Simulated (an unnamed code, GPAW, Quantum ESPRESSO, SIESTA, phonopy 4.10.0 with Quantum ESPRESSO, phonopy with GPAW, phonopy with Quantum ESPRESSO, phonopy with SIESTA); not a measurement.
# CdH2 (Fm-3m): modes at Γ in several programs

Aim: the zone-centre modes of CdH2 (Fm-3m) from the forces on displaced atoms, in more than one program.

Calculated with Quantum ESPRESSO 7.5; DFT LDA, plane waves, GBRV ultrasoft pseudopotentials (first level).

The structure was built from a prototype and need not be the compound's stable phase.

## Step 1: The structure

It takes space group Fm-3m (No. 225, cubic). The conventional cell has a = 5.590 Å, b = 5.590 Å, c = 5.590 Å, α = 90.00°, β = 90.00°, γ = 90.00°. Cd has 8 H at 2.42 Å nearest. H has 4 Cd at 2.42 Å nearest. Farther neighbours are not listed.

## Step 2: A probe with smearing

A cheap run with smearing and empty bands tells whether the crystal has a gap, which sets the smearing width and the k meshes later on.

This step: DFT LDA, scalar-relativistic, plane waves, PAW; PAW set soft_1 (unnamed code).

input.yaml reads:

```yaml
crystal:
  lattice:
    - [0.0, 2.79495, 2.79495]
    - [2.79495, 0.0, 2.79495]
    - [2.79495, 2.79495, 0.0]
  atoms:
    - { symbol: Cd, position: [0.0, 0.0, 0.0] }
    - { symbol: H, position: [0.25, 0.25, 0.25] }
    - { symbol: H, position: [0.75, 0.75, 0.75] }
kpoints:
  mp_grid: { grid: [6, 6, 6] }
hamiltonian:
  xc: lda
  pseudopotentials: { kind: paw, paw: { folder: soft_1 }, xc_functional: pbe }
scf:
  occupations: { method: gaussian, width: 0.1 }
output:
  forces: true
  stress: true
  eigenvalues: true
```

Run with:

```
dft run input.yaml --threads 4 --pin off --max-ram 9216MiB --backend cpu --events-out ev --progress --plain --runs-dir out
```

Numbers of over 12 decimals in the logs are rounded to 6 here.

Output:

```text
Engine: dft, aarch64-unknown-linux-gnu
Pseudopotentials: kind: paw
Pseudopotential: Cd, paw, valence charge 20, recommended cutoff 420 eV (normal), soft_1/Cd.paw
Pseudopotential: H, paw, valence charge 1, recommended cutoff 420 eV (normal), soft_1/H.paw
Functional definition: SPW92
  exchange = slater_x
  correlation = pw_c
Crystal: 3 atoms, lattice volume = 43.667 Å³
Basis set: ecut = 420 eV, 869 PW (Γ)
Bands: 15, of which v1, the nominal top of the filled ones, is band 11 counted from 1 (10 counted from 0)
Symmetry: 48 space group operations
Space group: Fm-3m (ITA 225), of the structure as read, at distance tolerance 3.5e-5 Å
k-points: 16 of 216
Non-local potential: Cd, projectors of the file, l = 0: 3, l = 1: 2, l = 2: 2, l = 3: 1
Non-local potential: H, projectors of the file, l = 0: 2, l = 1: 1
PAW form: soft (Blöchl's): semilocal exchange-correlation on the pseudo side does not see the compensation charge
[...]
E_core_change = 0.766569  (= ΣΔE_core)
  E_smearing   = -0.007528  (= −TS)
  E_closure    = -0.000000  (closes the sum)
  Σ components = -8146.921528   (vs F -8146.921528, Δ=0.00e0)
--- Forces (eV/Å), atoms counted from 1 ---
  atom   1  Cd     0.00000000    -0.00000000     0.00000000
  atom   2  H      0.00000000     0.00000000     0.00000000
  atom   3  H      0.00000000     0.00000000     0.00000000
  max |Σ_I F_I| component: 4.63e-18 eV/Å
--- Stress (GPa, compression-positive) ---
      -12.356658      -0.000000       0.000000
        0.000000     -12.356658      -0.000000
        0.000000      -0.000000     -12.356658
  P = ⅓ Tr σ = -12.3567 GPa (-123.567 kbar)
--- Band table (eV; the first three rows and the last of 16) ---
  k-point 0: bands = [... 7 lower, -2.7389, -2.7389, -2.0735, 5.9481, 13.2960, 13.7871, 13.7871, 13.7871]
  k-point 1: bands = [... 7 lower, -2.7381, -2.7381, -1.6666, 5.6700, 10.6900, 12.9591, 13.0623, 13.0623]
  k-point 2: bands = [... 7 lower, -2.6995, -2.6995, -0.4098, 4.0563, 9.2022, 11.6435, 12.2741, 12.2741]
  k-point 15: bands = [... 7 lower, -2.6966, -2.6580, 2.2193, 3.8920, 4.4502, 8.0664, 11.3535, 14.7185]
[key lines of the parts left out:]
SCF converged after 8 iterations
Free energy (F): -8146.921528 eV
Fermi energy:    5.339689 eV
```

Wall time 0.35 s (4 threads of Arm Neoverse V2, shared host); peak memory 0.26 GiB; 0.83 s of CPU time.

Numbers from this step:

```yaml
pressure: -12.36 GPa
volume_per_atom: 14.56 Å³
gap_on_the_k_mesh: 0 eV
```

No gap opens on this mesh, so smearing is kept; the start stands at -12 GPa.

## Step 3: Relaxing the cell, Quantum ESPRESSO LDA

A level has its own equilibrium cell, which is sought here; levels that aren't relaxed below take the first one's cell. Plane waves with GBRV ultrasoft potentials: the basis doesn't move with the atoms and converges with the cutoff.

This step: DFT LDA, plane waves, GBRV ultrasoft pseudopotentials (Quantum ESPRESSO 7.5).

relax.py reads:

```python
import os
import numpy as np
from ase.io import read, write
from ase.calculators.espresso import Espresso, EspressoProfile
from ase.constraints import FixSymmetry
from ase.optimize import BFGS
from ase.filters import FrechetCellFilter

def calculator(label):
    return Espresso(profile=EspressoProfile(command='mpirun -n 4 pw.x -nk 4', pseudo_dir=os.path.abspath('pseudo')), directory=label,
                    pseudopotentials={'Cd': 'Cd.upf', 'H': 'H.upf'}, kpts=(14, 14, 14),
                    input_data=dict(ecutwfc=54.0, ecutrho=324.0, occupations='smearing', smearing='fd', degauss=0.00735, conv_thr=1e-10,
                                    mixing_beta=0.7, electron_maxstep=200, tprnfor=True, tstress=True, disk_io='none'))

atoms = read('POSCAR')
atoms.set_constraint(FixSymmetry(atoms, symprec=1e-3))
atoms.calc = calculator('relax')
opt = BFGS(FrechetCellFilter(atoms), trajectory='relax.traj')
if not opt.run(fmax=0.002, steps=80):
    raise RuntimeError('relaxation not converged')
print('cell', atoms.cell.cellpar().round(4), 'volume per atom', round(atoms.get_volume() / len(atoms), 4))
```

POSCAR reads:

```
Cd H 
 1.0000000000000000
     0.0000000000000000    2.7949500000000000    2.7949500000000000
     2.7949500000000000    0.0000000000000000    2.7949500000000000
     2.7949500000000000    2.7949500000000000    0.0000000000000000
 Cd  H  
   1   2
Direct
  0.0000000000000000  0.0000000000000000 -0.0000000000000000
  0.2500000000000000  0.2500000000000000  0.2500000000000000
  0.7500000000000000  0.7500000000000000  0.7500000000000000
```

Run with:

```
python relax.py
```

Output:

```text
[clock times left out]
Step          Energy          fmax
BFGS:    0    -1587.158971        1.163247
BFGS:    1    -1587.212449        1.131418
BFGS:    2    -1587.704338        0.606711
BFGS:    3    -1587.785726        0.256534
BFGS:    4    -1587.817162        0.042198
BFGS:    5    -1587.815889        0.002689
BFGS:    6    -1587.815807        0.000306
cell [ 3.4985  3.4985  3.4985 60.     60.     60.    ] volume per atom 10.0929
```

Hardware: 4 MPI ranks.

Relaxation path:

```csv
step,energy less that of the first step (eV),volume (Å³)
1,0.0000,43.67
2,-0.0535,42.95
3,-0.5454,35.16
4,-0.6268,28.79
5,-0.6582,30.55
6,-0.6569,30.30
7,-0.6568,30.28
```

```csv
"conventional cell, symmetrised",before,after,change
a (Å),5.590,4.948,-11.5 %
b (Å),5.590,4.948,-11.5 %
c (Å),5.590,4.948,-11.5 %
volume (Å³/atom),14.56,10.09,-30.7 %
```

The relaxed structure:

```
Cd H
1.0
     0.00000    2.47382    2.47382
     2.47382    0.00000    2.47382
     2.47382    2.47382    0.00000
Cd H
1 2
Cartesian
  0.0000 0.0000 0.0000
  1.2369 1.2369 1.2369
  3.7107 3.7107 3.7107
```

Worked out from the results:

| Property | Result |
| --- | --- |
| volume per atom | 10.09 Å³ |

The cutoff is raised for this step, since the stress converges more slowly than the forces and a low one would shrink the cell.

## Step 4: Forces on displaced atoms, Quantum ESPRESSO LDA (own cell)

At the zone centre all cells move alike, so single atoms of the unit cell are moved, by 0.02 Å along the few directions that symmetry leaves unlike.

forces.py reads:

```python
import os
import numpy as np
from ase.io import read, write
from ase.calculators.espresso import Espresso, EspressoProfile
from glob import glob

def calculator(label):
    return Espresso(profile=EspressoProfile(command='mpirun -n 4 pw.x -nk 4', pseudo_dir=os.path.abspath('pseudo')), directory=label,
                    pseudopotentials={'Cd': 'Cd.upf', 'H': 'H.upf'}, kpts=(14, 14, 14),
                    input_data=dict(ecutwfc=40.0, ecutrho=240.0, occupations='smearing', smearing='fd', degauss=0.00735, conv_thr=1e-10,
                                    mixing_beta=0.7, electron_maxstep=200, tprnfor=True, tstress=False, disk_io='none'))

forces = []
for name in sorted(glob('POSCAR-*')):
    atoms = read(name, format='vasp')
    atoms.calc = calculator(name.replace('POSCAR', 'disp'))
    forces.append(atoms.get_forces())
    print(name, 'energy', round(atoms.get_potential_energy(), 6), 'eV  largest force', round(float(abs(forces[-1]).max()), 5), 'eV/A', flush=True)
np.save('forces.npy', np.array(forces))
```

POSCAR reads:

```
Cd H 
 1.0000000000000000
     0.0000000000000000    2.4738217999999992    2.4738217999999987
     2.4738217999999987    0.0000000000000000    2.4738217999999987
     2.4738217999999987    2.4738217999999992    0.0000000000000000
 Cd  H  
   1   2
Direct
  0.0000000000000000  0.0000000000000000 -0.0000000000000000
  0.2500000000000000  0.2500000000000000  0.2500000000000000
  0.7500000000000000  0.7500000000000001  0.7499999999999999
```

displace.py reads:

```python
import phonopy
from phonopy.interface.calculator import read_crystal_structure, write_supercells_with_displacements

cell, info = read_crystal_structure('POSCAR', interface_mode='vasp')
ph = phonopy.Phonopy(cell, supercell_matrix=[1, 1, 1], primitive_matrix='P')
ph.generate_displacements(distance=0.02)
write_supercells_with_displacements('vasp', ph.supercell, ph.supercells_with_displacements)
ph.save('phonopy_disp.yaml')
print(len(ph.supercells_with_displacements), 'displaced supercells of', len(ph.supercell), 'atoms')
```

Run with:

```
python displace.py
python forces.py
```

Output:

```text
POSCAR-001 energy -1587.784306 eV  largest force 0.00207 eV/A
POSCAR-002 energy -1587.784071 eV  largest force 0.01224 eV/A
```

The largest force components lie between 0.0021 and 0.012 eV/Å; forces this small want a tight SCF. The forces are taken at 40 Ry, well under the cutoff of the relaxation, so they carry a larger basis error.

## Step 5: Force constants by phonopy, Quantum ESPRESSO LDA (own cell)

Forces over shifts give the constants, symmetry fills in the rest, and the drift of the forces is removed so that the acoustic modes vanish at Γ.

phonons.py reads:

```python
import numpy as np
import phonopy

ph = phonopy.load('phonopy_disp.yaml', produce_fc=False, is_nac=False)
f = np.load('forces.npy')
ph.forces = f - f.mean(axis=1, keepdims=True)
ph.produce_force_constants()
ph.symmetrize_force_constants()
ph.run_qpoints([[0, 0, 0]])
print('THz', np.round(ph.qpoints.frequencies[0], 3))
ph.set_irreps([0, 0, 0], degeneracy_tolerance=0.05)
ph.show_irreps()
```

Run with:

```
python phonons.py
```

Output:

```text
THz [-4.24  -4.24  -4.24   0.     0.     0.    20.054 20.054 20.054]

-------------------------------
  Irreducible representations
-------------------------------
q-point: [0. 0. 0.]
Point group: m-3m
Point group at q-point: m-3m

Original rotation matrices:

     1         2         3         4         5         6
 --------  --------  --------  --------  --------  --------
  1  0  0  -1  0  0   1  1  1  -1 -1 -1   0  1  0   0 -1  0
  0  1  0   0 -1  0   0  0 -1   0  0  1   1  0  0  -1  0  0
  0  0  1   0  0 -1  -1  0  0   1  0  0  -1 -1 -1   1  1  1

     7         8         9        10        11        12
 --------  --------  --------  --------  --------  --------
  0  0 -1   0  0  1  -1 -1 -1   1  1  1   0 -1  0   0  1  0
  1  1  1  -1 -1 -1   0  0  1   0  0 -1  -1  0  0   1  0  0
  0 -1  0   0  1  0   0  1  0   0 -1  0   0  0 -1   0  0  1

    13        14        15        16        17        18
 --------  --------  --------  --------  --------  --------
  0  0  1   0  0 -1  -1  0  0   1  0  0   0  0  1   0  0 -1
 -1 -1 -1   1  1  1   0 -1  0   0  1  0   1  0  0  -1  0  0
  1  0  0  -1  0  0   1  1  1  -1 -1 -1   0  1  0   0 -1  0

    19        20        21        22        23        24
 --------  --------  --------  --------  --------  --------
 -1  0  0   1  0  0  -1 -1 -1   1  1  1   0 -1  0   0  1  0
  1  1  1  -1 -1 -1   0  1  0   0 -1  0   0  0 -1   0  0  1
  0  0 -1   0  0  1   1  0  0  -1  0  0   1  1  1  -1 -1 -1

    25        26        27        28        29        30
 --------  --------  --------  --------  --------  --------
  0  1  0   0 -1  0   0  0 -1   0  0  1   1  0  0  -1  0  0
 -1 -1 -1   1  1  1   0 -1  0   0  1  0   0  0  1   0  0 -1
  0  0  1   0  0 -1  -1  0  0   1  0  0  -1 -1 -1   1  1  1

    31        32        33        34        35        36
 --------  --------  --------  --------  --------  --------
  1  1  1  -1 -1 -1   0  1  0   0 -1  0   0  0 -1   0  0  1
[...]
37        38        39        40        41        42
 --------  --------  --------  --------  --------  --------
[...]
43        44        45        46        47        48
 --------  --------  --------  --------  --------  --------
[...]
Transformation matrix:

 0.000  0.500  0.500
 0.500  0.000  0.500
 0.500  0.500  0.000

Rotation matrices after transformation matrix:

     E         i        C4        S4       C4^2       sgh
 --------  --------  --------  --------  --------  --------
[...]
C4        S4       C4^2       sgh       C2        sgd
 --------  --------  --------  --------  --------  --------
[...]
C4^2       sgh       C2        sgd       C3        S6
 --------  --------  --------  --------  --------  --------
[...]
C2        sgd       C3        S6        C4        S4
 --------  --------  --------  --------  --------  --------
[...]
C3        S6        C2        sgd       C3        S6
 --------  --------  --------  --------  --------  --------
[...]
C4        S4        C3        S6        C4        S4
 --------  --------  --------  --------  --------  --------
[...]
0  1  0   0 -1  0   0  0  1   0  0 -1   0  0  1   0  0 -1
  1  0  0  -1  0  0   1  0  0  -1  0  0   0 -1  0   0  1  0

    C3        S6        C2        sgd       C3        S6
 --------  --------  --------  --------  --------  --------
  0 -1  0   0  1  0  -1  0  0   1  0  0   0 -1  0   0  1  0
  0  0  1   0  0 -1   0  0  1   0  0 -1   0  0 -1   0  0  1
 -1  0  0   1  0  0   0  1  0   0 -1  0   1  0  0  -1  0  0

    C2        sgd       C3        S6        C4        S4
 --------  --------  --------  --------  --------  --------
 -1  0  0   1  0  0   0  1  0   0 -1  0   1  0  0  -1  0  0
  0  0 -1   0  0  1   0  0 -1   0  0  1   0  0 -1   0  0  1
  0 -1  0   0  1  0  -1  0  0   1  0  0   0  1  0   0 -1  0

Character table:

  1 (  -4.240): T1u
    ( 3,   0.0) ( 3, 180.0) ( 1,   0.0) ( 1, 180.0) ( 1, 180.0) ( 1,   0.0)
    ( 1,   0.0) ( 1, 180.0) ( 1, 180.0) ( 1,   0.0) ( 1, 180.0) ( 1,   0.0)
    ( 1, 180.0) ( 1,   0.0) ( 1, 180.0) ( 1,   0.0) ( 0,   0.0) ( 0,   0.0)
    ( 1, 180.0) ( 1,   0.0) ( 0,   0.0) ( 0,   0.0) ( 1,   0.0) ( 1, 180.0)
    ( 0,   0.0) ( 0,   0.0) ( 1, 180.0) ( 1,   0.0) ( 0,   0.0) ( 0,   0.0)
    ( 1,   0.0) ( 1, 180.0) ( 0,   0.0) ( 0,   0.0) ( 1,   0.0) ( 1, 180.0)
    ( 0,   0.0) ( 0,   0.0) ( 1, 180.0) ( 1,   0.0) ( 0,   0.0) ( 0,   0.0)
    ( 1, 180.0) ( 1,   0.0) ( 0,   0.0) ( 0,   0.0) ( 1,   0.0) ( 1, 180.0)

  4 (  -0.000): T1u
    ( 3,   0.0) ( 3, 180.0) ( 1,   0.0) ( 1, 180.0) ( 1, 180.0) ( 1,   0.0)
    ( 1,   0.0) ( 1, 180.0) ( 1, 180.0) ( 1,   0.0) ( 1, 180.0) ( 1,   0.0)
    ( 1, 180.0) ( 1,   0.0) ( 1, 180.0) ( 1,   0.0) ( 0,   0.0) ( 0,   0.0)
    ( 1, 180.0) ( 1,   0.0) ( 0,   0.0) ( 0,   0.0) ( 1,   0.0) ( 1, 180.0)
    ( 0,   0.0) ( 0,   0.0) ( 1, 180.0) ( 1,   0.0) ( 0,   0.0) ( 0,   0.0)
    ( 1,   0.0) ( 1, 180.0) ( 0,   0.0) ( 0,   0.0) ( 1,   0.0) ( 1, 180.0)
    ( 0,   0.0) ( 0,   0.0) ( 1, 180.0) ( 1,   0.0) ( 0,   0.0) ( 0,   0.0)
    ( 1, 180.0) ( 1,   0.0) ( 0,   0.0) ( 0,   0.0) ( 1,   0.0) ( 1, 180.0)

  7 (  20.054): T2g
    ( 3,   0.0) ( 3,   0.0) ( 1, 180.0) ( 1, 180.0) ( 1, 180.0) ( 1, 180.0)
    ( 1, 180.0) ( 1, 180.0) ( 1, 180.0) ( 1, 180.0) ( 1,   0.0) ( 1,   0.0)
    ( 1, 180.0) ( 1, 180.0) ( 1,   0.0) ( 1,   0.0) ( 0,   0.0) ( 0,   0.0)
    ( 1,   0.0) ( 1,   0.0) ( 0,   0.0) ( 0,   0.0) ( 1, 180.0) ( 1, 180.0)
    ( 0,   0.0) ( 0,   0.0) ( 1,   0.0) ( 1,   0.0) ( 0,   0.0) ( 0,   0.0)
    ( 1, 180.0) ( 1, 180.0) ( 0,   0.0) ( 0,   0.0) ( 1, 180.0) ( 1, 180.0)
    ( 0,   0.0) ( 0,   0.0) ( 1,   0.0) ( 1,   0.0) ( 0,   0.0) ( 0,   0.0)
    ( 1,   0.0) ( 1,   0.0) ( 0,   0.0) ( 0,   0.0) ( 1, 180.0) ( 1, 180.0)
```

Worked out from the results:

* highest optical zone-centre mode (no LO-TO term): 669.0 cm⁻¹
* lowest optical zone-centre mode: -141.4 cm⁻¹

No LO-TO term; unit eigenvectors of the mass-weighted matrix. Modes at Γ, with each element's share of the kinetic energy (negative means imaginary):

```csv
mode,frequency (cm⁻¹),symmetry,Cd %,H %
1,-141.4,T1u,2,98
2,-141.4,T1u,2,98
3,-141.4,T1u,2,98
4,0.0,T1u,98,2
5,0.0,T1u,98,2
6,0.0,T1u,98,2
7,669.0,T2g,0,100
8,669.0,T2g,0,100
9,669.0,T2g,0,100
```

Displacements in mode 1 (-141.4 cm⁻¹), the largest set to 1:
```
Cd1  0.00 -0.02  0.00
H2   0.00  1.00  0.00
H3   0.00  1.00  0.00
```

Displacements in mode 9 (669.0 cm⁻¹), the largest set to 1:
```
Cd1  0.00  0.00  0.00
H2  -0.04 -0.34  1.00
H3   0.04  0.34 -1.00
```

The lowest optical mode at Γ is imaginary, 141i cm⁻¹.

## Step 6: Relaxing the cell, SIESTA LDA TZP

A level has its own equilibrium cell, which is sought here; levels that aren't relaxed below take the first one's cell. Strictly confined atomic orbitals (TZP) keep the basis small; forces then carry an error of the basis and a ripple from the real-space grid.

This step: DFT LDA, numerical atomic orbitals (TZP), PseudoDojo norm-conserving pseudopotentials converted to PSML (SIESTA 5.4.2).

relax.py reads:

```python
import os
import numpy as np
from ase.io import read, write
from ase.units import Rydberg
from ase.calculators.siesta import Siesta
from ase.calculators.siesta.parameters import Species
from ase.constraints import FixSymmetry
from ase.optimize import BFGS
from ase.filters import FrechetCellFilter

def calculator(label):
    return Siesta(label='siesta', directory=label, command='mpirun -n 4 siesta < PREFIX.fdf > PREFIX.out', xc='PW92', basis_set='TZP',
                  energy_shift=0.01 * Rydberg, mesh_cutoff=800 * Rydberg, spin='non-polarized', pseudo_path=os.path.abspath('pseudo'), symlink_pseudos=True,
                  species=[Species(symbol=e, basis_set='TZP', pseudopotential=e + '.psml') for e in ['Cd', 'H']],
                  fdf_arguments={'kgrid.MonkhorstPack': ['14 0 0 0.0', '0 14 0 0.0', '0 0 14 0.0'], 'SCF.DM.Tolerance': 1e-6, 'MaxSCFIterations': 200, 'SCF.MustConverge': True,
                                 'ElectronicTemperature': '0.1 eV', 'SCF.Mixer.Weight': 0.2, 'SCF.Mixer.History': 8, 'Diag.ParallelOverK': True,
                                 'Grid.CellSampling': ['0.5 0.5 0.0', '0.5 0.0 0.5', '0.0 0.5 0.5']})

atoms = read('POSCAR')
atoms.set_constraint(FixSymmetry(atoms, symprec=1e-3))
atoms.calc = calculator('relax')
opt = BFGS(FrechetCellFilter(atoms), trajectory='relax.traj')
if not opt.run(fmax=0.002, steps=80):
    raise RuntimeError('relaxation not converged')
print('cell', atoms.cell.cellpar().round(4), 'volume per atom', round(atoms.get_volume() / len(atoms), 4))
```

POSCAR is that of step 4.

Run with:

```
python relax.py
```

Output:

```text
[clock times left out]
Step          Energy          fmax
BFGS:    0    -4798.155438        0.116375
BFGS:    1    -4798.156003        0.109743
BFGS:    2    -4798.159867        0.018957
BFGS:    3    -4798.159987        0.000495
cell [ 3.4693  3.4693  3.4693 60.     60.     60.    ] volume per atom 9.8425
```

Step by step:

```csv
step,energy less that of the first step (eV),largest force (eV/Å),volume (Å³)
1,0.0000,0.0002,30.28
2,-0.0006,0.0003,30.23
3,-0.0044,0.0002,29.41
4,-0.0045,0.0005,29.53
```

```csv
"conventional cell, symmetrised",before,after,change
a (Å),4.948,4.906,-0.8 %
b (Å),4.948,4.906,-0.8 %
c (Å),4.948,4.906,-0.8 %
volume (Å³/atom),10.09,9.84,-2.5 %
```

The relaxed structure:

```
Cd H
1.0
     0.00000    2.45319    2.45319
     2.45319    0.00000    2.45319
     2.45319    2.45319    0.00000
Cd H
1 2
Direct
  0.00000 0.00000 0.00000
  0.25000 0.25000 0.25000
  0.75000 0.75000 0.75000
```

Numbers from this step:

```
volume per atom : 9.842 Å³
```

Its volume is 2.5 % below that of the first level.

(Part 1 of 2 ends here.)

[Host names and launcher messages were left out of these logs when they were recorded.]

[Logs are printed without paths, hosts, clocks, repeated set-up lines and the standing remarks that a program may print on its own settings, such as how far it seeks lower states.]

[Hosts, paths, dates, database ids (printed as entryN), source tags and the programs' standing remarks are cut or masked in the printed files.]
